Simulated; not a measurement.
# Calculated records

**(SiC)1(AlN)3 [001] superlattice, started as zinc blende: the cell at rest**

It takes space group Pmm2 (No. 25, orthorhombic). The conventional cell has a = 3.094 Å, b = 3.098 Å, c = 8.743 Å, α = 90.00°, β = 90.00°, γ = 90.00°. Al has 2 N at 1.92 Å and 2 C at 1.97 Å nearest. Nearest to Al lie 4 N at 1.88 to 1.91 Å. Nearest to C lie 2 Si at 1.82 Å and 2 Al at 1.97 Å. Nearest to N lie 4 Al at 1.88 to 1.92 Å. Nearest to N lie 4 Al at 1.88 to 1.91 Å. Farther neighbours and most contacts between anions are not listed.

```
Al C N Si
1.0
     2.18784    2.18784    0.00000
    -2.19090    2.19090    0.00000
     0.00000    0.00000    8.74319
Al C N Si
3 1 3 1
Direct
  0.50000 0.50000 0.24928
  0.00000 0.00000 0.50049
  0.50000 0.50000 0.75044
  0.50000 0.00000 0.11083
  0.00000 0.50000 0.37938
  0.50000 0.00000 0.62951
  0.00000 0.50000 0.87823
  0.00000 0.00000 0.00185
```

* method: DFT PBEsol, scalar-relativistic, plane waves, PAW
* program: unnamed code
* settings of one run: cutoff 420 eV, 8×8×4 k-mesh, fixed occupations
* cost: 4 runs, 18 s in all on 8 threads of Arm Neoverse V2, shared host (the runs of this entry)
* notes: The structure was built from a prototype and need not be the compound’s stable phase. The starting cell was built on a prototype and not taken from a measurement, so the phase need not exist.
* space group after relaxation (within 0.01 Å): Pmm2
* lattice constant a: 3.094 Å
* lattice constant b: 3.098 Å
* lattice constant c: 8.743 Å
* volume per atom: 10.5 Å³
* gap on the k-mesh: 0.741 eV

The largest force component left is 0.61 meV/Å and the pressure is 0.000 GPa, within the tolerances set. The cell now holds 10.48 Å³/atom. The relaxation keeps the symmetry of its start, so it says nothing on stability against lower symmetry.

[Logs are printed without paths, hosts, clocks, repeated set-up lines and the standing remarks that a program may print on its own settings, such as how far it seeks lower states.]

[Hosts, paths, dates, database ids (printed as entryN), source tags and the programs' standing remarks are cut or masked in the printed files.]
